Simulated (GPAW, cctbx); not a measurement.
## Li3Cr: deformation density and structure factors from DFT

Question: by how much does bonding change the X-ray structure factors of Li3Cr, how firmly does DFT give the change, and what does a routine refinement make of it?

The start was made by putting kin elements into a known structure type; the compound need not exist, or be stable, in this form. All numbers below are calculated.

**1. Relax the structure**

The density hangs on the geometry, so cell and atoms are relaxed first, with the symmetry held. The cutoff is set higher than for the density because stress converges slowly with plane waves.

Settings: GPAW 26.7.0, PBE, 670 eV, 8×8×2 k-points (along the axes of the calculation cell), Fermi–Dirac width 0.1 eV, spin-polarised, BFGS to 0.03 eV/Å.

```text
cell
1.0
     1.444000000   -2.437500000    0.000000000
     1.444000000    2.437500000    0.000000000
     0.000000000    0.000000000    9.285000000
Cr Li
1 3
Direct
0.000000000 0.000000000 0.000000000
0.500000000 0.500000000 0.262400000
0.000000000 0.000000000 0.500000000
0.500000000 0.500000000 0.737600000
```

```console
$ OMP_NUM_THREADS=1 mpirun -n 4 gpaw python run.py > gpaw.log
```

```text
BFGS:    0      -13.519098        0.502078
BFGS:    1      -13.528609        0.484918
BFGS:    2      -13.660931        0.185521
BFGS:    3      -13.681373        0.156174
...
BFGS:    6      -13.689410        0.080746
BFGS:    7      -13.692289        0.042796
BFGS:    8      -13.692969        0.021225
cell  2.8311 2.8311 9.8151  90.00 90.00 115.43
volume 71.047 A^3, largest force 0.009 eV/A, largest stress 0.19 GPa
```

After 8 steps the volume has changed by +8.7 % and the energy by -0.174 eV; the largest stress left is 0.19 GPa. It took 2 min on 4 cores of Arm Neoverse V2 (shared host), peak memory 1.1 GiB.

Relaxed structure: Cmmm (no. 65), a = 3.0242 Å, b = 4.7870 Å, c = 9.8151 Å, α = 90.00°, β = 90.00°, γ = 90.00°.

```
atom  mult.    x  y       z
 Cr1      2    0  0       0
 Li1      4  1/2  0  0.2365
 Li2      2    0  0     1/2
```

**2. Density and charge transfer**

X-rays see the whole electron density, so the PAW density is rebuilt with its core regions. Subtracting spherical free atoms from the same code cancels the cores and leaves the deformation density Δρ, the part due to bonding.

Settings: PBE, 550 eV, 9×9×3 k-points (along the axes of the calculation cell), Fermi–Dirac width 0.1 eV, spin-polarised; primitive cell of 4 atoms.

```console
$ OMP_NUM_THREADS=1 mpirun -n 4 gpaw python run.py > gpaw.log
```

```text
|iter:   1|       0s |  -14.105681 | -0.17 |       |  +3.0490|
|iter:   2|       1s |  -13.580148 | -1.31 | -0.56 |  +3.0453|
|iter:   3|       2s |  -13.478337 | -2.18 | -0.68 |  +3.0532|
...
|iter:  15|      10s |  -13.640203c| -6.67 | -3.64 |  +3.8603|
|iter:  16|      10s |  -13.640200c| -7.13 | -4.07c|  +3.8601|
|iter:  17|      11s |  -13.640202c| -7.63c| -4.46c|  +3.8601|
```

```text
grid (32, 32, 108)  electrons 33.000  moved by bonding 0.371 e
deformation density beyond 0.5 A of the nuclei: max 0.037, min -0.200 e/A^3
atom        x       y       z   Voronoi charge  moment
Cr1    0.0000  0.0000  0.0000      0.075       3.24
Li2    0.5000  0.5000  0.2365     -0.038      -0.01
Li3    0.0000  0.0000  0.5000      0.001       0.01
Li4    0.5000  0.5000  0.7635     -0.038      -0.01
mean inner potential of superposed free atoms 11.534 V
total magnetic moment 3.860 muB
```

Deformation density in a plane through the shortest contact of the Cr atom at the origin, in 0.01 e/Å³ (clipped at ±99); x from -1.6 to 4.4 Å, y from 2.4 down to -2.4 Å:

```text
  .  -1  -3   1   1   0   .   .  -1  -1   0   0   0  -1   .   .
 -8 -11  -1   2   2   1   0  -1  -1  -1   0   0   0  -1  -1  -1
 -2  -1   2   3   3   2   1   0   0   0   0   0   0   0   0   0
  2   3   3   2   1   1   1   1   0   0   0   0   0   0   0   0
  3   3   1  -4  -4  -2  -1   1   1   0  -1  -1  -1   0   0   0
  2   1  -3 -14   . -10  -4   0   1   0  -1   .  -1   0   0   0
  1   0  -3   .   .   .  -3   0   1   0   .   .   .  -1   0   0
  1   0  -4 -10   . -15  -3   1   2   1   0   .  -1  -1   0   0
  1   1  -1  -2  -4  -4   1   3   3   2   1   0   0   0   0   0
  0   1   1   1   1   2   3   3   2   1   1   1   0   0   0   0
  0   0   1   2   3   3   2  -1  -2  -1   0   1   1   0   0  -1
 -1  -1   0   1   2   2  -1 -10  -9  -5  -3   0   1   0  -1  -1
 -1   .   .   0   1   1  -2  -1   .   .  -5   0   1   0  -1   .
```

Atoms in or within 0.15 Å of the plane: Cr (0.0, 0.0), Li (2.8, 0.0) Å. Dots mark points within about 0.45 Å of a nucleus; large values next to them are atomic features.

Li gains most (-0.02 e) and Cr loses most (+0.07 e), in averages over each element's sites, which isn't the order of electronegativity: valence and coordination count too, and Voronoi cells cut space at the midplane whatever the atoms' sizes. Along the shortest contact from the Cr atom at the map's origin, Cr–Li at 2.77 Å, Δρ is +0.01 e/Å³ at the midpoint: little piles up between the atoms, as is usual in a metallic crystal, which this run finds. At the midpoints of other shortest contacts it is +0.02 (Cr–Cr, 2.83 Å) and 0.00 (Li–Li, 2.83 Å) e/Å³. Point values carry grid noise of about 0.01 e/Å³. The cell's moment is 3.86 μB; the largest inside an atomic sphere is 3.24 μB. The run needed 17 iterations, 15 s.

**3. Structure factors**

The Fourier components of Δρ, added to those of the free atoms, give the static X-ray structure factors; the Mott–Bethe relation turns them into the Fourier components V of the potential that fast electrons feel.

```text
static structure factors of the conventional cell: F in electrons, V (Mott-Bethe) in volts
   h  k  l      d  |F| table  |F| free   |F| DFT   change   |V| free  |V| DFT  change %
   0  0  1  9.8151    42.136    42.120    42.120   -0.000     2.783    2.783      0.0
   0  0  2  4.9075    39.171    39.080    38.893   -0.187     2.402    2.548      6.1
   0  0  3  3.2717    34.153    33.961    33.462   -0.499     1.733    1.906      9.9
   1  1  0  2.5567    33.331    33.110    32.643   -0.467     1.875    1.973      5.3
   1  1  1  2.4742    32.323    32.107    31.704   -0.403     1.753    1.832      4.5
   0  0  4  2.4538    46.269    46.011    45.358   -0.652     3.750    3.876      3.4
   0  2  0  2.3935    46.234    45.976    45.451   -0.526     3.700    3.797      2.6
   0  2  1  2.3254    32.658    32.450    32.102   -0.348     1.843    1.904      3.3
   1  1  2  2.2675    45.174    44.927    44.474   -0.452     3.466    3.541      2.2
   0  2  2  2.1513    31.067    30.886    30.597   -0.289     1.685    1.728      2.6
   1  1  3  2.0146    31.622    31.463    31.190   -0.273     1.775    1.810      2.0
   0  0  5  1.9630    32.236    32.085    31.755   -0.330     1.846    1.887      2.2
   0  2  3  1.9317    27.709    27.586    27.389   -0.196     1.372    1.395      1.7
   1  1  4  1.7704    28.263    28.177    27.999   -0.178     1.467    1.485      1.2
```

The largest X-ray change is -0.65 e on 004, 1.4 % of |F|. For electrons V goes as (Z − F)/g², so a change of F counts against Z − F, which is small at low angle and wherever the atoms' terms cancel: |V| of 003 moves by +9.9 % (1.73 to 1.91 V) against -1.5 % in |F|. The last three rows still change by up to 0.33 e; the table stops while the angles are still low. The tabulated Hartree–Fock atoms differ from the free DFT atoms by up to 0.26 e, so the choice of reference atom matters too.

**4. Convergence**

Cutoff and k-mesh: one is changed at a time, to find what the result needs.

```csv
run,ΔF 004 (e),ΔF 020 (e),ΔF 003 (e),q(Li) (e),moved (e),time
550 eV 9×9×3,-0.652,-0.526,-0.499,-0.025,0.371,15 s
250 eV 9×9×3,-0.663,-0.536,-0.508,-0.025,0.381,7.7 s
350 eV 9×9×3,-0.657,-0.530,-0.502,-0.026,0.372,11 s
750 eV 9×9×3,-0.651,-0.525,-0.498,-0.026,0.371,26 s
550 eV 3×3×1,-0.558,-0.492,-0.532,-0.029,0.370,5.7 s
550 eV 5×5×2,-0.658,-0.523,-0.486,-0.024,0.376,8.1 s
```

Within 0.01 e of the base on all three: 350 eV 9×9×3 and 750 eV 9×9×3. The largest error, 0.094 e, comes with 550 eV 3×3×1. Times are from shared hosts.

**5. What a spherical-atom refinement makes of it**

Routine crystallography fits spherical atoms. To see the bias, intensities are simulated from tabulated atoms plus the DFT change ΔF, so that bonding alone can misfit (4624 reflections of the full sphere, merged to the counts below, to 0.4 Å, 1.5 % proportional noise plus counting noise, assumed isotropic U as listed, Δρ smeared by the mean U) and refined with cctbx over different ranges.

| range | data | R1 | GooF | U Cr1 (true 0.007) | U Li1 (true 0.0113) | U Li2 (true 0.0113) | largest shift (Å) | Δρ max, min (e/Å³) |
| --- | --- | --- | --- | --- | --- | --- | --- | --- |
| all data | 695 | 0.0049 | 1.04 | 0.0070 | 0.0112 | 0.0112 | 0.0003 | 0.11, -0.24 |
| low resolution, d > 0.84 | 92 | 0.0042 | 1.19 | 0.0066 | 0.0112 | 0.0107 | 0.0013 | 0.06, -0.09 |
| high order, d < 0.75 | 571 | 0.0048 | 0.95 | 0.0070 | 0.0112 | 0.0113 | 0.0011 | 0.08, -0.10 |
| occupancies free, d > 0.7 | 148 | 0.0044 | 1.19 | 0.0068 | 0.0113 | 0.0115 | 0.0004 | 0.05, -0.11 |

With all data GooF is 1.04, so at this noise the bonding hardly shows; the top residual peak, near noise level, lies 1.57 Å from Cr and 1.57 Å from Cr, between them. U of Cr1 is off by -6 % at low resolution and by +0 % from high-order data, where mostly the cores scatter (GooF 0.95). With Cr1 held at 1 and the scale free, the other occupancies refine to Li1 1.000(0.007) and Li2 1.011(0.010), within three s.u. of full.

**6. Answer**

Bonding moves 0.37 e in the primitive cell of Li3Cr and changes the structure factors of the conventional cell in the table above by at most 0.65 e (004, 1.4 %), and among reflections above 2 % of the strongest by up to 1.5 % (003). The shortest bond, Cr–Li, has Δρ = +0.01 e/Å³ at its midpoint, with no localised bond charge. Within 0.01 e of the base on all three: 350 eV 9×9×3 and 750 eV 9×9×3. The largest error, 0.094 e, comes with 550 eV 3×3×1. With all data GooF is 1.04, so at this noise the bonding hardly shows. Limits: static density, frozen cores, no spin–orbit coupling; a ferromagnetic start is the only order tried, and the real ground state may be antiferromagnetic or insulating.

[Outputs are excerpts: Python notices, other lines and further rows are left out; steps that failed or that the build refused (PBEsol, TPSS) are not shown.]

[Logs are printed without paths, hosts, clocks, repeated set-up lines and the standing remarks that a program may print on its own settings, such as how far it seeks lower states.]
